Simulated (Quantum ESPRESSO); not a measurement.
Entries from a set of simulations; values are calculated unless marked as measured.

```xyz
18
Lattice="4.737 0.000 0.000 0.000 4.737 0.000 0.000 0.000 9.558" Properties=species:S:1:pos:R:3 pbc="T T T" subject="Magnetic state of two Co on Sn sites of SnO2, 3.71 Å apart from several starts" method="PBE with U = 3.5 eV on Co d (ortho-atomic projectors); plane waves with GBRV 1.5 PBE potentials, no spin-orbit coupling (and 1 further level or step)" program="Quantum ESPRESSO 7.5" settings_of_one_run="GBRV 1.5 PBE, cutoff 544.23 eV, 5×5×3 k-mesh, 105 bands, fermi-dirac occupations, smearing width 0.05 eV, collinear spin, SCF threshold 3.60e-8, Hubbard form dudarev, Hubbard projectors ortho-atomic, mesh matched on, starting moments on Co, summing to 5.4 μB" cost="2 runs, 7.7 min in all on 4 MPI ranks of Intel Xeon Platinum 8488C (Sapphire Rapids), shared host (the runs of this entry)" notes="The run is spin-polarised, with a total moment of 6.73 μB a cell (absolute 7.07). The smearing term is large for its width, so states at the Fermi level are partly filled: at this level the cell is a metal or has a gap of a few widths at most. The cell was built by rule and the atoms were not relaxed, which can move these energies." lowest_state_found="ferromagnetic (from ferro ++)" largest_site_moment="2.72 μB" next_state_with_moments="antiferromagnetic, 71.3 meV a seeded atom higher"
Co    0.000    0.000    0.000
Co    2.369    2.369    1.593
O     1.454    1.454    0.000
O     3.283    3.283    0.000
O     3.823    0.914    1.593
O     0.914    3.823    1.593
Sn    0.000    0.000    3.186
Sn    2.369    2.369    4.779
O     1.454    1.454    3.186
O     3.283    3.283    3.186
O     3.823    0.914    4.779
O     0.914    3.823    4.779
Sn    0.000    0.000    6.372
Sn    2.369    2.369    7.965
O     1.454    1.454    6.372
O     3.283    3.283    6.372
O     3.823    0.914    7.965
O     0.914    3.823    7.965
```

[Logs and program files are shortened in this print: banners, set-up blocks, solver, clock and traceback lines can be left out without a mark of their own.]

[Logs are printed without paths, hosts, clocks, repeated set-up lines and the standing remarks that a program may print on its own settings, such as how far it seeks lower states.]

[Hosts, paths, dates, database ids (printed as entryN), source tags and the programs' standing remarks are cut or masked in the printed files.]

[Where a cell is said to come from a database of computed structures, the database is the Materials Project.]
